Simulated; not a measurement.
# The H-GaAs-Cl chair monolayer between two gates

How does the H-GaAs-Cl chair monolayer take up charge from its gate?

Program: an electronic-structure code. Level of theory: plane-wave DFT, LDA, built-in PAW. Results are calculated unless marked as measured.

## (1) The structure

The cell holds 4 atoms: 1 Cl, 1 As, 1 Ga and 1 H. Its edges and angles: a = 3.977 Å, b = 3.977 Å, c = 40.043 Å, α = 90.0°, β = 90.0°, γ = 120.0°. Vacuum lies along c.

## (2) Relaxing the slab

The starting cell is a guess, so the in-plane lattice and the atoms are relaxed first, with the slab cut off from its images along the normal.

File input.yaml:

```yaml
crystal:
  lattice:
    - [3.9765, 0.0, 0.0]
    - [-1.98825, 3.4437500181, 0.0]
    - [0.0, 0.0, 40.0433333313]
  atoms:
    - { symbol: Cl, position: [0.6666666667, 0.3333333333, 0.4432697911] }
    - { symbol: As, position: [0.6666666667, 0.3333333333, 0.4984600017] }
    - { symbol: Ga, position: [0.3333333333, 0.6666666667, 0.5185216016] }
    - { symbol: H, position: [0.3333333333, 0.6666666667, 0.5567302089] }
  periodic: [true, true, false]
kpoints:
  mp_grid: { grid: [12, 12, 1] }
hamiltonian:
  xc: lda
scf:
  occupations: { method: fermi_dirac, width: 0.05 }
  convergence: { dr2_threshold: 1.0e-09 }
relax:
  f_tol: 0.004
  max_steps: 90
  cell: {}
output:
  write_potential: true
  write_density: true
  volumetric_format: npy
```

Run with:

```bash
$ dft run input.yaml --threads 4 --pin off --max-ram 6144MiB --backend cpu --events-out ev --progress --plain --runs-dir out
```

Numbers of over 12 decimals in the logs are rounded to 6 here.

What it wrote:

```text
Warning: relax.cell: scf.convergence.dr2_threshold = 1e-9 eV is looser than the 1.89117655383e-10 eV advised for a relaxation that steers and ends on the stress (1e-10 eV for each atom of the cell: 4, times the square of relax.cell.stress_2d_tol = 0.05 N/m over 14.5 Å (the atoms' height at the walk's start and 5 Å past either face), 3.438e-2 GPa, over a crystal's default 0.05). What an SCF threshold leaves in a stress goes as its square root, and in the free energy as the threshold itself, and one threshold admits the most on a small cell: [figures from the program's tests cut] Set scf.convergence.dr2_threshold to 1.89117655383e-10 eV or tighter. [rest of the remark cut]
Engine: dft, x86_64-unknown-linux-gnu
Pseudopotentials: kind: paw
Pseudopotential: Cl, paw, valence charge 7, recommended cutoff 420 eV (normal), Cl.paw
Pseudopotential: As, paw, valence charge 15, recommended cutoff 420 eV (normal), As.paw
Pseudopotential: Ga, paw, valence charge 13, recommended cutoff 420 eV (normal), Ga.paw
Pseudopotential: H, paw, valence charge 1, recommended cutoff 420 eV (normal), H.paw
Functional definition: SPW92
  exchange = slater_x
  correlation = pw_c
Crystal: 4 atoms, lattice volume = 548.356 Å³
Basis set: ecut = 420 eV, 10825 PW (Γ)
Bands: 22, of which v1, the nominal top of the filled ones, is band 18 counted from 1 (17 counted from 0)
Symmetry: 6 space group operations
Space group: P3m1 (ITA 156), of the structure as read, at distance tolerance 8.2e-5 Å
k-points: 19 of 144 (time reversal used)
Non-local potential: Cl, projectors of the file, l = 0: 2, l = 1: 2, l = 2: 2
Non-local potential: As, projectors of the file, l = 0: 2, l = 1: 2, l = 2: 3, l = 3: 1
Non-local potential: Ga, projectors of the file, l = 0: 2, l = 1: 2, l = 2: 3, l = 3: 1
Non-local potential: H, projectors of the file, l = 0: 2, l = 1: 1
PAW form: soft (Blöchl's): semilocal exchange-correlation on the pseudo side does not see the compensation charge
PAW frozen core: Cl, regenerated for the run's functional, and the local potential with it (the file was generated under x = pbe(κ = 0.804, μ = 0.219515), c = pbe(β = 0.066725))
PAW frozen core: As, regenerated for the run's functional, and the local potential with it (the file was generated under x = pbe(κ = 0.804, μ = 0.219515), c = pbe(β = 0.066725))
PAW frozen core: Ga, regenerated for the run's functional, and the local potential with it (the file was generated under x = pbe(κ = 0.804, μ = 0.219515), c = pbe(β = 0.066725))
PAW one-centre angular grid: Cl, 110 points (default); XC on 64 Gauss nodes
PAW one-centre angular grid: As, 590 points (default); XC on 64 Gauss nodes
PAW one-centre angular grid: Ga, 590 points (default); XC on 64 Gauss nodes
PAW one-centre angular grid: H, 110 points (default); XC on 64 Gauss nodes
Initial density: superposition of atomic densities (neutral atoms: chi_scale 0, normalization atom), corrected by the library's trained network
Initial wavefunctions: pseudopotential atomic-orbital guess
Functional: x = slater, c = lda
SCF iter   1: F=—  HF=-9540.762582 eV  |F-HF|=—  |Δ(HF+E_count)|=         —  Δρ=3.43e-3  dr2=6.72e-2  ethr=1.77e-3  ⟨swp⟩=10.4  Hψ=2816  notcnv=0
preconditioner: auto → Resta (q_TF=auto, 1.733 Å⁻¹)  ε∞=1.4  [insulator: Δε(μ)=1.386 eV  Ē_g=13.121 eV  σ=0.050 eV  W_gap=1.00  n_scr=22 (ndim 8)  ℏωp=8.1 eV  f_vac=0.820  D(μ)=0.00/eV (n_scr^D=0)  ε∞_Penn≈1.4  vacuum switching on, ρ_ref=1.2e-2 e/Å³]
SCF iter   2: F=—  HF=-9540.742670 eV  |F-HF|=—  |Δ(HF+E_count)|=   1.99e-2  Δρ=1.05e-3  dr2=5.76e-3  ethr=1.87e-4  ⟨swp⟩=3.9  Hψ=844  notcnv=0
SCF iter   3: F=—  HF=-9540.742348 eV  |F-HF|=—  |Δ(HF+E_count)|=   3.21e-4  Δρ=5.49e-4  dr2=4.07e-3  ethr=1.60e-5  ⟨swp⟩=3.4  Hψ=892  notcnv=0
SCF iter   4: F=—  HF=-9540.742093 eV  |F-HF|=—  |Δ(HF+E_count)|=   2.55e-4  Δρ=2.97e-4  dr2=1.52e-3  ethr=1.13e-5  ⟨swp⟩=2.2  Hψ=567  notcnv=0
SCF iter   5: F=—  HF=-9540.741979 eV  |F-HF|=—  |Δ(HF+E_count)|=   1.14e-4  Δρ=1.21e-4  dr2=6.88e-5  ethr=4.23e-6  ⟨swp⟩=2.2  Hψ=507  notcnv=0
SCF iter   6: F=—  HF=-9540.742026 eV  |F-HF|=—  |Δ(HF+E_count)|=   4.73e-5  Δρ=2.81e-5  dr2=3.87e-6  ethr=1.91e-7  ⟨swp⟩=3.0  Hψ=785  notcnv=0
SCF iter   7: F=—  HF=-9540.742029 eV  |F-HF|=—  |Δ(HF+E_count)|=   2.27e-6  Δρ=8.11e-6  dr2=2.64e-7  ethr=1.07e-8  ⟨swp⟩=2.3  Hψ=742  notcnv=0
SCF iter   8: F=—  HF=-9540.742040 eV  |F-HF|=—  |Δ(HF+E_count)|=   1.15e-5  Δρ=1.15e-6  dr2=8.41e-9  ethr=7.35e-10  ⟨swp⟩=2.8  Hψ=846  notcnv=0
SCF iter   9: F=—  HF=-9540.742040 eV  |F-HF|=—  |Δ(HF+E_count)|=   5.73e-9  Δρ=4.22e-7  dr2=1.04e-9  ethr=2.78e-12  ⟨swp⟩=10.8  Hψ=3174  notcnv=0
SCF iter  10: F=-9540.742040 eV  HF=-9540.742040 eV  |F-HF|=7.28e-11  |Δ(HF+E_count)|=  1.09e-10  Δρ=1.72e-7  dr2=8.22e-11  ethr=2.78e-12  ⟨swp⟩=8.4  Hψ=2530  notcnv=0
SCF 1 converged in 10 iterations: F = -9540.742040 eV  dr2 = 8.22e-11
  greatest PAW one-centre occupation: 0.999 electrons in one spin orbital (limit 2), on the As atom at site 1 (counted from 0), in its partial waves of l = 2
relax step   1: F+E_penalty+E_count = -9540.74204015 eV  Δ(F+E_penalty+E_count) = +0.000e0 eV  max|allowed force component| = 8.302e-1 eV/Å  Δτ_max = 0.0000 Å  P = -0.269 N/m  Ω = 548.356 Å³  fix = [c, alpha, beta]  reactions: c -0.000 N/m  (10 SCF iters, accepted)
Crystal: 4 atoms, lattice volume = 550.965 Å³
Basis set: ecut = 420 eV, 10861 PW (Γ)
Initial density: handed on by an earlier stage of this run
Initial wavefunctions: those handed on with the density
iter 1 solved again at ethr=8.13e-5 eV; its pass at ethr=3.10e-3 eV (dr2=2.93e-2 eV) is discarded
SCF iter   1: F=—  HF=-9540.778429 eV  |F-HF|=—  |Δ(HF+E_count)|=         —  Δρ=2.32e-3  dr2=3.06e-2  ethr=8.13e-5  ⟨swp⟩=2.1  Hψ=2718  notcnv=0
preconditioner: auto → Resta (q_TF=auto, 1.731 Å⁻¹)  ε∞=1.4  [insulator: Δε(μ)=1.275 eV  Ē_g=13.259 eV  σ=0.050 eV  W_gap=1.00  n_scr=22 (ndim 8)  ℏωp=8.1 eV  f_vac=0.822  D(μ)=0.00/eV (n_scr^D=0)  ε∞_Penn≈1.4  vacuum switching on, ρ_ref=1.3e-2 e/Å³]
SCF iter   2: F=—  HF=-9540.775563 eV  |F-HF|=—  |Δ(HF+E_count)|=   2.87e-3  Δρ=1.23e-3  dr2=2.84e-2  ethr=8.13e-5  ⟨swp⟩=3.7  Hψ=781  notcnv=0
SCF iter   3: F=—  HF=-9540.771590 eV  |F-HF|=—  |Δ(HF+E_count)|=   3.97e-3  Δρ=7.82e-4  dr2=3.53e-3  ethr=7.90e-5  ⟨swp⟩=3.4  Hψ=665  notcnv=0
SCF iter   4: F=—  HF=-9540.770956 eV  |F-HF|=—  |Δ(HF+E_count)|=   6.34e-4  Δρ=3.16e-4  dr2=2.13e-4  ethr=9.82e-6  ⟨swp⟩=2.3  Hψ=665  notcnv=0
SCF iter   5: F=—  HF=-9540.770908 eV  |F-HF|=—  |Δ(HF+E_count)|=   4.78e-5  Δρ=6.33e-5  dr2=1.21e-5  ethr=5.92e-7  ⟨swp⟩=2.2  Hψ=647  notcnv=0
[...]
Crystal: 4 atoms, lattice volume = 548.723 Å³
iter 1 solved again at ethr=4.46e-6 eV; its pass at ethr=3.10e-3 eV (dr2=1.61e-3 eV) is discarded
SCF iter   1: F=—  HF=-9540.775199 eV  |F-HF|=—  |Δ(HF+E_count)|=         —  Δρ=6.69e-4  dr2=1.71e-3  ethr=4.46e-6  ⟨swp⟩=3.8  Hψ=2978  notcnv=0
preconditioner: auto → Resta (q_TF=auto, 1.733 Å⁻¹)  ε∞=1.4  [insulator: Δε(μ)=1.336 eV  Ē_g=13.240 eV  σ=0.050 eV  W_gap=1.00  n_scr=22 (ndim 8)  ℏωp=8.1 eV  f_vac=0.820  D(μ)=0.00/eV (n_scr^D=0)  ε∞_Penn≈1.4  vacuum switching on, ρ_ref=1.3e-2 e/Å³]
SCF iter   2: F=—  HF=-9540.774655 eV  |F-HF|=—  |Δ(HF+E_count)|=   5.44e-4  Δρ=3.03e-4  dr2=2.36e-4  ethr=4.46e-6  ⟨swp⟩=2.1  Hψ=561  notcnv=0
SCF iter   3: F=—  HF=-9540.774615 eV  |F-HF|=—  |Δ(HF+E_count)|=   3.98e-5  Δρ=7.67e-5  dr2=3.35e-5  ethr=6.56e-7  ⟨swp⟩=2.8  Hψ=894  notcnv=0
SCF iter   4: F=—  HF=-9540.774609 eV  |F-HF|=—  |Δ(HF+E_count)|=   6.26e-6  Δρ=3.01e-5  dr2=9.31e-6  ethr=9.30e-8  ⟨swp⟩=2.3  Hψ=768  notcnv=0
SCF iter   5: F=—  HF=-9540.774610 eV  |F-HF|=—  |Δ(HF+E_count)|=   1.18e-6  Δρ=1.59e-5  dr2=5.87e-6  ethr=2.59e-8  ⟨swp⟩=2.5  Hψ=643  notcnv=0
SCF iter   6: F=—  HF=-9540.774609 eV  |F-HF|=—  |Δ(HF+E_count)|=   1.30e-6  Δρ=4.94e-6  dr2=2.60e-7  ethr=1.63e-8  ⟨swp⟩=2.0  Hψ=466  notcnv=0
SCF iter   7: F=—  HF=-9540.774618 eV  |F-HF|=—  |Δ(HF+E_count)|=   9.73e-6  Δρ=1.49e-6  dr2=2.42e-8  ethr=7.23e-10  ⟨swp⟩=2.5  Hψ=705  notcnv=0
SCF iter   8: F=-9540.774618 eV  HF=-9540.774618 eV  |F-HF|=3.66e-10  |Δ(HF+E_count)|=   4.27e-9  Δρ=3.94e-7  dr2=8.86e-10  ethr=2.78e-12  ⟨swp⟩=9.7  Hψ=3676  notcnv=0
SCF 3 converged in 8 iterations: F = -9540.774618 eV  dr2 = 8.86e-10
relax step   3: F+E_penalty+E_count = -9540.77461831 eV  Δ(F+E_penalty+E_count) = -3.700e-3 eV  max|allowed force component| = 4.994e-2 eV/Å  Δτ_max = 0.0201 Å  P = -0.068 N/m  Ω = 548.723 Å³  energy of the carried Pulay correction = -1.392e-5 eV  fix = [c, alpha, beta]  reactions: c -0.000 N/m  (8 SCF iters, accepted)
[...]
relax step   4: F+E_penalty+E_count = -9540.77480168 eV  Δ(F+E_penalty+E_count) = -1.834e-4 eV  max|allowed force component| = 8.432e-3 eV/Å  Δτ_max = 0.0031 Å  P = -0.043 N/m  Ω = 547.873 Å³  energy of the carried Pulay correction = +1.837e-5 eV  fix = [c, alpha, beta]  reactions: c -0.000 N/m  (7 SCF iters, accepted)
[...]
relax step   5: F+E_penalty+E_count = -9540.77483972 eV  Δ(F+E_penalty+E_count) = -3.804e-5 eV  max|allowed force component| = 7.074e-3 eV/Å  Δτ_max = 0.0005 Å  P = -0.021 N/m  Ω = 547.432 Å³  energy of the carried Pulay correction = +3.512e-5 eV  fix = [c, alpha, beta]  reactions: c -0.000 N/m  (6 SCF iters, accepted)
[...]
relax step   6: F+E_penalty+E_count = -9540.77485622 eV  Δ(F+E_penalty+E_count) = -1.649e-5 eV  max|allowed force component| = 3.518e-4 eV/Å  Δτ_max = 0.0002 Å  P = -0.002 N/m  Ω = 547.157 Å³  energy of the carried Pulay correction = +4.559e-5 eV  fix = [c, alpha, beta]  reactions: c -0.000 N/m  (5 SCF iters, accepted)
Initial wavefunctions: pseudopotential atomic-orbital guess (no wavefunctions were taken with the density)
iter 1 solved again at ethr=7.89e-7 eV; its pass at ethr=3.10e-3 eV (dr2=2.84e-4 eV) is discarded
SCF iter   1: F=—  HF=-9540.774800 eV  |F-HF|=—  |Δ(HF+E_count)|=         —  Δρ=1.81e-6  dr2=7.21e-9  ethr=7.89e-7  ⟨swp⟩=4.6  Hψ=4360  notcnv=0
eigensolver tolerance schedule: the retry pair's looser diagonalisation over-reported the residual by 39375.57 of it (diagonalisation noise at an unbounded share of the residual, at the tolerance the schedule requests for it); recorded, not acted on — ethr = c·dr2/N_el stays at c = 1.0e-1
SCF iter   2: F=—  HF=-9540.774814 eV  |F-HF|=—  |Δ(HF+E_count)|=   1.39e-5  Δρ=9.62e-7  dr2=3.95e-9  ethr=2.00e-11  ⟨swp⟩=5.2  Hψ=1595  notcnv=0
SCF iter   3: F=-9540.774814 eV  HF=-9540.774814 eV  |F-HF|=7.22e-10  |Δ(HF+E_count)|=   1.80e-9  Δρ=6.22e-7  dr2=9.46e-10  ethr=2.78e-12  ⟨swp⟩=14.7  Hψ=3680  notcnv=0
SCF 7 converged in 3 iterations: F = -9540.774814 eV  dr2 = 9.46e-10
relax step   7: F+E_penalty+E_count = -9540.77481393 eV  Δ(F+E_penalty+E_count) = +4.229e-5 eV  max|allowed force component| = 3.803e-4 eV/Å  Δτ_max = 0.0000 Å  P = -0.003 N/m  Ω = 547.157 Å³  fix = [c, alpha, beta]  reactions: c -0.000 N/m  stress off target by 2.65e-3 N/m on what of the cell is left free  SCF on the basis re-selected at this cell (its energy is not comparable with the rows above)  (3 SCF iters)
basis re-selected at this cell: Δ(F+E_penalty+E_count) = +4.229e-5 eV, ΔP = -0.001 N/m vs the last step (what re-selecting the basis moved, of the pressure what is left beyond the Pulay correction that the steps carried, after the strain that the cell walked since its last selection, with what the two solves' SCF thresholds leave and, on support functions, any second-order correction that the steps lacked; it is no m [...]
WARN: The output density's exchange-correlation potential varies sharply where the density is thin. Do not read a vacuum level from v_tot or v_xc, or from such a field of the output density. On a cell that repeats whose density bears no net charge and no dipole along the vacuum's axis use v_es (v_loc + v_h of the components); under efield.dipole_correction with no amplitude use v_es + v_field, which holds any externa [...]
SCF converged after 3 iterations
Free energy (F): -9540.774814 eV
Harris-Foulkes:  -9540.774814 eV  (|F-HF|=7.22e-10)
Internal energy: -9540.774814 eV  (E = F + TS)
E sigma→0 (E₀):  -9540.774814 eV
Entropy (-TS):   -0.000000 eV (-0.000 meV/atom)
Fermi energy:    -5.137253 eV
--- Per-component energies (eV) ---
  E_band       = -803.422241
  E_kinetic    = 393.027853
  E_local      = -78630.152772  (includes V_loc(G=0)·N_el)
  E_nonlocal   = -206.943188
  E_hartree    = 39047.404797
  E_xc         = -261.089390
  E_vxc        = -269.285184  (∫ρ·V_xc dr)
  E_paw        = -4291.685532  (= ΣΔE_a)
  E_vpaw       = -184.877452  (= ΣTr[D̂ρ^β])
  E_aug_tail   = -0.001144  (compensation charges beyond the density's cutoff)
  E_ewald      = 34404.670359
  E_core_change = 3.994202  (= ΣΔE_core)
  E_smearing   = -0.000000  (= −TS)
  E_closure    = -0.000000  (closes the sum)
  Σ components = -9540.774814   (vs F -9540.774814, Δ=0.00e0)
--- Forces (eV/Å), atoms counted from 1 ---
  atom   1  Cl     0.00000000    -0.00000000     0.00000708
  atom   2  As    -0.00000000     0.00000000     0.00002086
  atom   3  Ga     0.00000000    -0.00000000    -0.00041013
  atom   4  H      0.00000000    -0.00000000     0.00026277
  max |Σ_I F_I| component: 1.19e-4 eV/Å
--- 2D stress c σ (N/m, compression-positive) ---
       -0.002654      -0.000000      -0.000000
       -0.000000      -0.002654      -0.000000
       -0.000000      -0.000000      -0.000000
  P = ½ c Tr σ = -0.0027 N/m
--- Band table (eV; the first three rows and the last of 19) ---
  k-point 0: bands = [... 14 lower, -8.2831, -8.2831, -5.8419, -5.8419, -4.4809, -3.1421, -1.1593, -1.1593]
  k-point 1: bands = [... 14 lower, -8.4722, -8.3196, -6.4044, -5.9552, -3.8678, -3.0989, -1.3765, -0.9136]
  k-point 2: bands = [... 14 lower, -8.7794, -8.4197, -7.0822, -6.2187, -3.3667, -2.9429, -1.3065, -0.3038]
  k-point 18: bands = [... 14 lower, -10.0411, -9.1087, -8.0110, -7.4488, -3.3656, -1.1027, -0.2547, 0.7801]
  the weakly bound empty levels are not read free of the cell's end (no_gap_told)
--- Relaxed structure (6 steps of the walk, 6 accepted, 1 SCFs on fresh bases) ---
  F+E_penalty+E_count = -9540.77481393 eV   max|allowed force component| = 3.803e-4 eV/Å   (the final SCF, on the basis selected at the relaxed cell)
  cell:  # Å, volume = 547.1567 Å³
    - [3.972148, 0.0, 0]
    - [-1.986074, 3.439981, 0]
    - [0, 0, 40.0433333313]
  atoms:
    - { symbol: Cl, position: [0.666667, 0.333333, 0.444530] }
    - { symbol: As, position: [0.666667, 0.333333, 0.498391] }
    - { symbol: Ga, position: [0.333333, 0.666667, 0.517603] }
    - { symbol: H, position: [0.333333, 0.666667, 0.556458] }
```

Run time: 34 s. Hardware: 4 threads of Intel Xeon Platinum 8488C (Sapphire Rapids), shared host; peak memory 0.99 GiB; 1.8 min of CPU time.

Step by step:

| step | energy less that of the first step (eV) | largest force component (eV/Å) | volume (Å³) |
| --- | --- | --- | --- |
| 1 | 0.0000 | 0.8302 | 548.36 |
| 2 | -0.0289 | 0.2045 | 550.96 |
| 3 | -0.0326 | 0.0499 | 548.72 |
| 4 | -0.0328 | 0.0084 | 547.87 |
| 5 | -0.0328 | 0.0071 | 547.43 |
| 6 | -0.0328 | 0.0004 | 547.16 |
| 7* | -0.0328 | 0.0004 | 547.16 |

Relaxation steps marked * repeat the geometry before them on a plane-wave basis chosen anew for their cell, so energy and pressure can jump there.

The run keeps the 6 symmetry operations that it works with, so distortions that break them were not tested.

```
cell as run  before  after  change
      a (Å)   3.977  3.972  -0.1 %
      b (Å)   3.977  3.972  -0.1 %
```

The atoms that moved most (Å, along periodic axes as changes of fractional coordinates times the final cell, across vacuum about the mean position):

```
atom     dx     dy      dz  length
 Cl1  0.000  0.000   0.050   0.050
 Ga3  0.000  0.000  -0.037   0.037
  H4  0.000  0.000  -0.011   0.011
```

The lattice constant a goes from 3.977 to 3.972 Å.

[end of part 1 of 3]

[Logs are printed without paths, hosts, clocks, repeated set-up lines and the standing remarks that a program may print on its own settings, such as how far it seeks lower states.]

[Hosts, paths, dates, database ids (printed as entryN), source tags and the programs' standing remarks are cut or masked in the printed files.]

[Maps of the electrostatic potential energy from the program leave out the sawtooth potential of an applied field or a dipole correction, so their vacuum need not be flat; planar profiles and work functions include it.]
